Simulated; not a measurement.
**Phonons of Hf-Sc stack of (100) layers**

Question: is the lattice of Hf-Sc stack of (100) layers stable, and if so, what are its coupling constant and resistivity?

Main program and level: unnamed code; DFT LDA, scalar-relativistic, plane waves, PAW; PAW set soft_1.

This is a report of a sequence of runs, with most program output left out.

### Step 1. Set-up

The cell holds 2 atoms: 1 Hf and 1 Sc. Its edges and angles: a = 3.283 Å, b = 3.283 Å, c = 13.322 Å, α = 90.0°, β = 90.0°, γ = 90.0°. Vacuum lies along c.

### Step 2. Rough relaxation

Large forces or a large pressure at the start call for a first relaxation with loose thresholds.

The input, input.yaml:

```yaml
crystal:
  lattice:
    - [3.28344, 0.0, 0.0]
    - [0.0, 3.28344, 0.0]
    - [0.0, 0.0, 13.32174]
  atoms:
    - { symbol: Hf, position: [0.0, 0.0, 0.41285886] }
    - { symbol: Sc, position: [0.5, 0.5, 0.58714114] }
  periodic: [true, true, false]
kpoints:
  mp_grid: { grid: [6, 6, 1] }
hamiltonian:
  xc: lda
  pseudopotentials: { kind: paw, paw: { folder: soft_1 }, xc_functional: pbe }
scf:
  occupations: { method: gaussian, width: 0.1 }
output:
  forces: true
  stress: true
  eigenvalues: true
relax:
  adjacent_minimum: "off"
  f_tol: 0.05
  max_steps: 80
  cell: { stress_2d_tol: 0.02 }
```

Run with:

```
$ dft run input.yaml --threads 8 --pin off --max-ram 20480MiB --backend cpu --events-out ev --progress --plain --runs-dir out
```

It took 9.6 s on 8 threads of Arm Neoverse V2, shared host; peak memory 0.72 GiB.

The steps of the relaxation:

| step | energy less that of the first step (eV) | largest force component (eV/Å) | volume (Å³) |
| --- | --- | --- | --- |
| 1 | 0.0000 | 1.9723 | 306.65 |
| 2 | -0.5956 | 0.2007 | 298.49 |
| 3 | -0.8272 | 0.3228 | 269.72 |
| 4 | -0.8729 | 0.2898 | 242.33 |
| 5 | -0.8917 | 0.0127 | 252.00 |
| 6 | -0.8921 | 0.0008 | 250.78 |
| 7 | -0.8921 | 0.0005 | 250.64 |
| 8* | -0.8914 | 0.0009 | 250.64 |

Relaxation steps marked * repeat the geometry before them on a plane-wave basis chosen anew for their cell, so energy and pressure can jump there.

Forces are held to the 8 operations that the run works with; a distortion that breaks them can't arise in this run.

| cell as run | before | after | change |
| --- | --- | --- | --- |
| a (Å) | 3.283 | 2.968 | -9.6 % |
| b (Å) | 3.283 | 2.968 | -9.6 % |

The atoms that moved most (Å, along periodic axes as changes of fractional coordinates times the final cell, across vacuum about the mean position):

| atom | dx | dy | dz | length |
| --- | --- | --- | --- | --- |
| Hf1 | 0.000 | 0.000 | 0.139 | 0.139 |
| Sc2 | 0.000 | 0.000 | -0.139 | 0.139 |

Final coordinates:

```cif
data_structure
_symmetry_space_group_name_H-M 'P 1'
_symmetry_Int_Tables_number 1
_cell_length_a 2.9685
_cell_length_b 2.9685
_cell_length_c 28.4435
_cell_angle_alpha 90.000
_cell_angle_beta 90.000
_cell_angle_gamma 90.000
_cell_volume 250.64
loop_
_atom_site_label
_atom_site_type_symbol
_atom_site_fract_x
_atom_site_fract_y
_atom_site_fract_z
_atom_site_occupancy
Hf1 Hf 0.00000 0.00000 0.19825 1
Sc2 Sc 0.50000 0.50000 0.27011 1
```

Numbers from this step:

| Property | Result |
| --- | --- |
| metallic on mesh | yes |
| gap on the k-mesh | 0 eV |

The relaxation ends with a largest force component of 8.5e-4 eV/Å.

### Step 3. Relaxation

The structure is brought to rest under this functional.

input.yaml, the sections that differ from step 2:

```yaml
crystal:
  lattice:
    - [2.9684998476, 0.0, 0.0]
    - [0.0, 2.9684998476, 0.0]
    - [0.0, 0.0, 28.4434864415]
  atoms:
    - { symbol: Hf, position: [0.0, 0.0, 0.1982456346] }
    - { symbol: Sc, position: [0.5, 0.5, 0.2701125615] }
  periodic: [true, true, false]
kpoints:
  mp_grid: { grid: [10, 10, 1] }
output:
  forces: true
  stress: true
  eigenvalues: true
  write_density: true
  write_potential: true
  elf: true
  volumetric_format: npy
relax:
  adjacent_minimum: "off"
  f_tol: 0.005
  max_steps: 80
  cell: { stress_2d_tol: 0.02 }
# hamiltonian, scf: as in step 2
```

Wall time 8.8 s (8 threads); peak memory 0.69 GiB.

Little changed from the start: no atom moved by 0.005 Å and no cell edge by 0.1 %.

Valence density in the ca plane at fractional y = 0.000, with atoms of Hf within 0.2 Å of it. It is the smooth field of the valence electrons, not physical close to the nuclei.

Ten steps, logarithmic in the rise over the least value, from '0' (0 e/Å³) to '9' (44 e/Å³), each cell a mean:
```
00000000000002698520000000000000000000000000
00000000000001355210000000000000000000000000
00000000000000111110000000000000000000000000
00000000000000001100000000000000000000000000
00000000000000011110000000000000000000000000
00000000000001233210000000000000000000000000
00000000000002577410000000000000000000000000
00000000000003799621000000000000000000000000
```
Columns run along c (16.0 Å, from fractional 0.00 to 0.56 of the cell), rows up along a (3.0 Å). Atoms in or near the plane, at fractional coordinates: Hf at (0.20, 0.00).

ELF in the ca plane at fractional y = 0.000, with atoms of Hf within 0.2 Å of it. It is the smooth field of the valence electrons, not physical close to the nuclei.

Ten even steps from '0' (0.00) to '9' (0.87), each cell a mean:
```
00000000011115899733689887532100000000000000
00000000011113677424666665432100000000000000
00000000112222233356532344321100000000000000
00000000112332223677411123321000000000000000
00000000112322223466421233321000000000000000
00000000112212455335544554421100000000000000
00000000011114799623678876532100000000000000
00000000011115999833689987542100000000000000
```
Columns run along c (16.0 Å, from fractional 0.00 to 0.56 of the cell), rows up along a (3.0 Å). Atoms in or near the plane, at fractional coordinates: Hf at (0.20, 0.00).

Electrostatic potential energy in the ca plane at fractional y = 0.000, with atoms of Hf within 0.2 Å of it. With pseudopotentials it is smooth inside the atoms' cores, unlike the true potential.

Ten even steps from '0' (-33 eV) to '9' (0 eV), each cell a mean:
```
99999999999862000048999999999999999999999999
99999999999975100268999999999999999999999999
99999999999987645688888899999999999999999999
99999999999998777899888889999999999999999999
99999999999988766889888899999999999999999999
99999999999986312478988999999999999999999999
99999999999873000058999999999999999999999999
99999999999862021037999999999999999999999999
```
Columns run along c (16.0 Å, from fractional 0.00 to 0.56 of the cell; values clipped at the 3rd and 97th percentile), rows up along a (3.0 Å). Atoms in or near the plane, at fractional coordinates: Hf at (0.20, 0.00).

### Step 4. Relaxing tightly for phonons

Residual forces and stress shift phonon frequencies, so the cell is relaxed again, with tight thresholds and the mesh and smearing of this input.

input.yaml, the sections that differ from step 3:

```yaml
crystal:
  lattice:
    - [2.9689457081, 0.0, 0.0]
    - [0.0, 2.9689457081, 0.0]
    - [0.0, 0.0, 28.4434864415]
  atoms:
    - { symbol: Hf, position: [0.0, 0.0, 0.1983491968] }
    - { symbol: Sc, position: [0.5, 0.5, 0.2700089993] }
  periodic: [true, true, false]
scf:
  occupations: { method: methfessel_paxton, width: 0.2 }
relax:
  adjacent_minimum: "off"
  f_tol: 0.001
  max_steps: 60
  cell: { stress_2d_tol: 0.002 }
# kpoints, hamiltonian, output: as in step 3
```

Wall time 11 s (8 threads); peak memory 0.69 GiB; 82 s of CPU time.

Little changed from the start: no atom moved by 0.005 Å and no cell edge by 0.1 %.

Electrostatic potential energy in the ca plane at fractional y = 0.000, with atoms of Hf within 0.2 Å of it. With pseudopotentials it is smooth inside the atoms' cores, unlike the true potential.

Ten even steps from '0' (-33 eV) to '9' (0 eV), each cell a mean:
```
99999999999862000048999999999999999999999999
99999999999975100268999999999999999999999999
99999999999987645688888899999999999999999999
99999999999998777899888889999999999999999999
99999999999988766889888899999999999999999999
99999999999986312478988999999999999999999999
99999999999873000058999999999999999999999999
99999999999862021037999999999999999999999999
```
Columns run along c (16.0 Å, from fractional 0.00 to 0.56 of the cell; values clipped at the 3rd and 97th percentile), rows up along a (3.0 Å). Atoms in or near the plane, at fractional coordinates: Hf at (0.20, 0.00).

Valence density in the ca plane at fractional y = 0.000, with atoms of Hf within 0.2 Å of it. It is the smooth field of the valence electrons, not physical close to the nuclei.

Ten steps, logarithmic in the rise over the least value, from '0' (0 e/Å³) to '9' (43 e/Å³), each cell a mean:
```
00000000000002698520000000000000000000000000
00000000000001355210000000000000000000000000
00000000000000111110000000000000000000000000
00000000000000001100000000000000000000000000
00000000000000011110000000000000000000000000
00000000000001233210000000000000000000000000
00000000000002577410000000000000000000000000
00000000000003799621000000000000000000000000
```
Columns run along c (16.0 Å, from fractional 0.00 to 0.56 of the cell), rows up along a (3.0 Å). Atoms in or near the plane, at fractional coordinates: Hf at (0.20, 0.00).

ELF in the ca plane at fractional y = 0.000, with atoms of Hf within 0.2 Å of it. It is the smooth field of the valence electrons, not physical close to the nuclei.

Ten even steps from '0' (0.00) to '9' (0.87), each cell a mean:
```
00000000011115899733689887532100000000000000
00000000011113677424666665432100000000000000
00000000112222233356532344321100000000000000
00000000112332223677411123321000000000000000
00000000112322223466421233321000000000000000
00000000012212455335544554421100000000000000
00000000011114799623678876532100000000000000
00000000011115999832689987542100000000000000
```
Columns run along c (16.0 Å, from fractional 0.00 to 0.56 of the cell), rows up along a (3.0 Å). Atoms in or near the plane, at fractional coordinates: Hf at (0.20, 0.00).

### Step 5. Phonons by linear response: q 2×2×1, k 6×6×1

Couplings are defined for a stable lattice alone, so phonons come first.

input.yaml, the sections that differ from step 4:

```yaml
crystal:
  lattice:
    - [2.9694554087, 0.0, 0.0]
    - [0.0, 2.9694554087, 0.0]
    - [0.0, 0.0, 28.4434864415]
  atoms:
    - { symbol: Hf, position: [0.0, 0.0, 0.1983762877] }
    - { symbol: Sc, position: [0.5, 0.5, 0.2699819084] }
  periodic: [true, true, false]
kpoints:
  mp_grid: { grid: [6, 6, 1] }
output:
  eigenvalues: true
phonons:
  method: dfpt
  qmesh: [2, 2, 1]
  temperatures: { t_max: 1000, t_step: 50 }
  qpath:
    path: [[0.0, 0.0, 0.0], [0.0, 0.5, 0.0], [0.5, 0.5, 0.0], [0.0, 0.0, 0.0]]
    npoints: 10
# hamiltonian, scf: as in step 4
# relax: removed
```

Elapsed: 26 s, on 8 threads; peak memory 0.95 GiB; 2.9 min of CPU time.

This step gave:

```yaml
share_of_imaginary_modes_in_the_plain_interpolation_between_solved_wavevectors: 0.0923
highest_frequency_solved_or_plainly_interpolated: 273.5 cm⁻¹
```

Solved on the 2×2×1 mesh alone; all other wavevectors are interpolated. The phonon branches at the labelled points (cm⁻¹):

| point | branch 1 | branch 2 | branch 3 | branch 4 | branch 5 | branch 6 |
| --- | --- | --- | --- | --- | --- | --- |
| Γ | 0 | 0 | 0 | 147 | 147 | 237 |
| halfway | -34 | 4 | 78 | 128 | 197 | 212 |
| X | 33 | 56 | 71 | 102 | 185 | 240 |
| halfway | 38 | 99 | 100 | 171 | 208 | 257 |
| M | -22 | 138 | 138 | 145 | 274 | 274 |
| halfway | -34 | 86 | 88 | 190 | 202 | 203 |
| Γ | 0 | 0 | 0 | 147 | 147 | 237 |

Lowest modes at the softest wavevector of the mesh. Modes at q = (0.500, 0.500, 0.000), with each element's share of the kinetic energy (negative means imaginary):

| mode | frequency (cm⁻¹) | Hf % | Sc % |
| --- | --- | --- | --- |
| 1 | -22.0 | 100 | 0 |
| 2 | 137.6 | 98 | 2 |
| 3 | 137.6 | 98 | 2 |
| 4 | 145.4 | 0 | 100 |
| 5 | 273.5 | 2 | 98 |
| 6 | 273.5 | 2 | 98 |

Displacements in mode 1 (-22.0 cm⁻¹), the largest set to 1, in the home cell:
```
Hf1 0.00 0.00 1.00
Sc2 0.00 0.00 0.00
```

Displacements in mode 3 (137.6 cm⁻¹), the largest set to 1, in the home cell:
```
Hf1  1.00 -0.20  0.00
Sc2 -0.05  0.26  0.00
```

Among the solved wavevectors the lowest mode, translations apart, is -22 cm⁻¹, imaginary.

### Step 6. Lattice stability: q 2×2×1, k 8×8×1

An imaginary mode on so few k-points may come from the sampling, so the phonons are repeated with another k mesh.

input.yaml, as its differences from that of step 5:

```diff
@@ -10,3 +10,3 @@
 kpoints:
-  mp_grid: { grid: [6, 6, 1] }
+  mp_grid: { grid: [8, 8, 1] }
 hamiltonian:
```

The mesh is denser.

It took 36 s on 8 threads; peak memory 1 GiB; 4.3 min of CPU time.

This step gave:

| Quantity | Value |
| --- | --- |
| share of imaginary modes in the plain interpolation between solved wavevectors | 0.0499 |
| highest frequency, solved or plainly interpolated | 260.1 cm⁻¹ |

Solved on the 2×2×1 mesh alone; all other wavevectors are interpolated. Phonon branches along the path, in cm⁻¹:

| point | branch 1 | branch 2 | branch 3 | branch 4 | branch 5 | branch 6 |
| --- | --- | --- | --- | --- | --- | --- |
| Γ | 0 | 0 | 0 | 143 | 143 | 224 |
| halfway | -20 | 23 | 77 | 127 | 197 | 208 |
| X | 46 | 68 | 68 | 103 | 191 | 242 |
| halfway | 56 | 101 | 103 | 180 | 198 | 251 |
| M | 41 | 138 | 138 | 159 | 260 | 260 |
| halfway | 21 | 84 | 92 | 192 | 197 | 199 |
| Γ | 0 | 0 | 0 | 143 | 143 | 224 |

Lowest modes at the softest wavevector of the mesh. Modes at q = (0.500, 0.500, 0.000), with each element's share of the kinetic energy:

| mode | frequency (cm⁻¹) | Hf % | Sc % |
| --- | --- | --- | --- |
| 1 | 41.0 | 100 | 0 |
| 2 | 137.8 | 100 | 0 |
| 3 | 137.8 | 100 | 0 |
| 4 | 159.0 | 0 | 100 |
| 5 | 260.1 | 0 | 100 |
| 6 | 260.1 | 0 | 100 |

Displacements in mode 1 (41.0 cm⁻¹), the largest set to 1, in the home cell:
```
Hf1 0.00 0.00 1.00
Sc2 0.00 0.00 0.00
```

Displacements in mode 4 (159.0 cm⁻¹), the largest set to 1, in the home cell:
```
Hf1  0.00  0.00  0.00
Sc2  0.00  0.00 -1.00
```

The modes has structure finer than the step of the table below, so its rows give means over 10 cm⁻¹, whole bins alone (the curve runs from -38.5 to 277 cm⁻¹). Peaks (cm⁻¹: height): Hf -26.6: 0.0203, 44.9: 0.0429, 60.7: 0.0304, 84.6: 0.0389, 118.3: 0.0149, 191.7: 0.00744; Sc 144.1: 0.0141, 154.0: 0.0187, 167.9: 0.0175, 183.8: 0.0364, 203.6: 0.0407, 219.5: 0.0258, 241.3: 0.0311.

Phonopy on the run's constants, 19x19x1 mesh, Gaussian sigma 2.3 cm⁻¹. Modes against wavenumber; means over each step; values in 1/cm⁻¹/cell:

| wavenumber (cm⁻¹) | Hf | Sc |
| --- | --- | --- |
| -30 | 0.00921 | 0.00213 |
| -20 | 0.0122 | 0.00282 |
| -10 | 0.00289 | 6.5e-4 |
| 0 | 0.00134 | 3.3e-4 |
| 10 | 0.00332 | 7.6e-4 |
| 20 | 0.0110 | 0.00242 |
| 30 | 0.0128 | 0.00248 |
| 40 | 0.0266 | 0.00321 |
| 50 | 0.0361 | 0.00270 |
| 60 | 0.0253 | 0.00194 |
| 70 | 0.0186 | 0.00148 |
| 80 | 0.0313 | 0.00247 |
| 90 | 0.0272 | 0.00231 |
| 100 | 0.0157 | 0.00287 |
| 110 | 0.0129 | 0.00719 |
| 120 | 0.0117 | 0.00642 |
| 130 | 0.0104 | 0.0110 |
| 140 | 0.00482 | 0.0126 |
| 150 | 0.00172 | 0.0127 |
| 160 | 0.00130 | 0.0142 |
| 170 | 0.00253 | 0.0143 |
| 180 | 0.00401 | 0.0285 |
| 190 | 0.00666 | 0.0283 |
| 200 | 0.00420 | 0.0311 |
| 210 | 0.00277 | 0.0167 |
| 220 | 0.00217 | 0.0232 |
| 230 | 4.1e-4 | 0.0143 |
| 240 | 4.2e-4 | 0.0252 |
| 250 | 1.7e-4 | 0.0182 |
| 260 | 2.9e-5 | 0.00757 |
| 270 | 0 | 3.3e-5 |

No LO-TO term; unit eigenvectors of the mass-weighted matrix. Modes at Γ, with each element's share of the kinetic energy:

| mode | frequency (cm⁻¹) | symmetry | Hf % | Sc % |
| --- | --- | --- | --- | --- |
| 1 | 0.0 | unnamed | 80 | 20 |
| 2 | 0.0 | unnamed | 80 | 20 |
| 3 | 0.0 | unnamed | 80 | 20 |
| 4 | 143.3 | E | 20 | 80 |
| 5 | 143.3 | E | 20 | 80 |
| 6 | 223.6 | A1 | 20 | 80 |

Displacements in mode 4 (143.3 cm⁻¹), the largest set to 1:
```
Hf1 -0.25 -0.04  0.00
Sc2  1.00  0.14  0.00
```

Displacements in mode 6 (223.6 cm⁻¹), the largest set to 1:
```
Hf1  0.00  0.00 -0.25
Sc2  0.00  0.00  1.00
```

Among the solved wavevectors the lowest mode, translations apart, is 41 cm⁻¹, so these are real on this k mesh.

### Step 7. Phonons by linear response: Fermi–Dirac smearing of 0.3 eV

The phonons are repeated on the same meshes with a wide Fermi–Dirac smearing, to see whether the soft mode comes from sharp features of the Fermi surface.

input.yaml, as its differences from that of step 6:

```diff
@@ -15,3 +15,3 @@
 scf:
-  occupations: { method: methfessel_paxton, width: 0.2 }
+  occupations: { method: fermi_dirac, width: 0.3 }
 output:
```

It took 36 s on 8 threads; peak memory 1.1 GiB.

Numbers from this step:

```
zero point energy                                                              : 0.05159 eV/cell
share of imaginary modes in the plain interpolation between solved wavevectors : 0.0037
highest frequency, solved or plainly interpolated                              : 269.8 cm⁻¹
```

Solved on the 2×2×1 mesh alone; all other wavevectors are interpolated. The phonon branches at the labelled points (cm⁻¹):

| point | branch 1 | branch 2 | branch 3 | branch 4 | branch 5 | branch 6 |
| --- | --- | --- | --- | --- | --- | --- |
| Γ | 0 | 0 | 0 | 146 | 146 | 216 |
| halfway | 24 | 38 | 89 | 129 | 201 | 209 |
| X | 48 | 79 | 103 | 104 | 201 | 246 |
| halfway | 83 | 110 | 122 | 191 | 206 | 258 |
| M | 86 | 147 | 147 | 177 | 270 | 270 |
| halfway | 56 | 99 | 99 | 196 | 203 | 206 |
| Γ | 0 | 0 | 0 | 146 | 146 | 216 |

Lowest modes at the softest wavevector of the mesh. The modes at q = (0.000, 0.500, 0.000) (shares of kinetic energy by element, %):

| mode | frequency (cm⁻¹) | Hf % | Sc % |
| --- | --- | --- | --- |
| 1 | 48.1 | 100 | 0 |
| 2 | 79.3 | 96 | 4 |
| 3 | 103.3 | 77 | 23 |
| 4 | 103.9 | 0 | 100 |
| 5 | 201.2 | 23 | 77 |
| 6 | 246.5 | 4 | 96 |

Displacements in mode 1 (48.1 cm⁻¹), the largest set to 1, in the home cell:
```
Hf1 1.00 0.00 0.00
Sc2 0.00 0.00 0.00
```

Displacements in mode 4 (103.9 cm⁻¹), the largest set to 1, in the home cell:
```
Hf1 0.00 0.00 0.00
Sc2 1.00 0.00 0.00
```

Among the solved wavevectors the lowest mode, translations apart, is 48.1 cm⁻¹, so these are real on this k mesh.

Between step 6 and this run (occupations Fermi-Dirac and smearing width 0.3 eV) the value for the highest frequency, solved or plainly interpolated moves from 260 cm⁻¹ to 270 cm⁻¹ (+4 %).

### Step 8. Outcome

* phonon run of the rows without a label of their own: LDA, q 2×2×1, k 8×8×1
* softest mode on the q mesh: 41 cm⁻¹ at q = (0.5, 0.5, 0)
* highest frequency, solved or plainly interpolated: 260 cm⁻¹

What this shows: The solved wavevectors are stable, but 5.0 % of the interpolated modes are imaginary, so no scattering result was obtained. The two phonon runs disagree on stability; they share the q mesh, so the k mesh decides it. Spin–orbit coupling, left out here, matters for Hf. The PAW files were made for PBE; under other functionals the run regenerates their frozen core. The structure was built by hand as an ordered model, and its stability against other phases was not tested.

[Logs are printed without paths, hosts, clocks, repeated set-up lines and the standing remarks that a program may print on its own settings, such as how far it seeks lower states.]

[Hosts, paths, dates, database ids (printed as entryN), source tags and the programs' standing remarks are cut or masked in the printed files.]
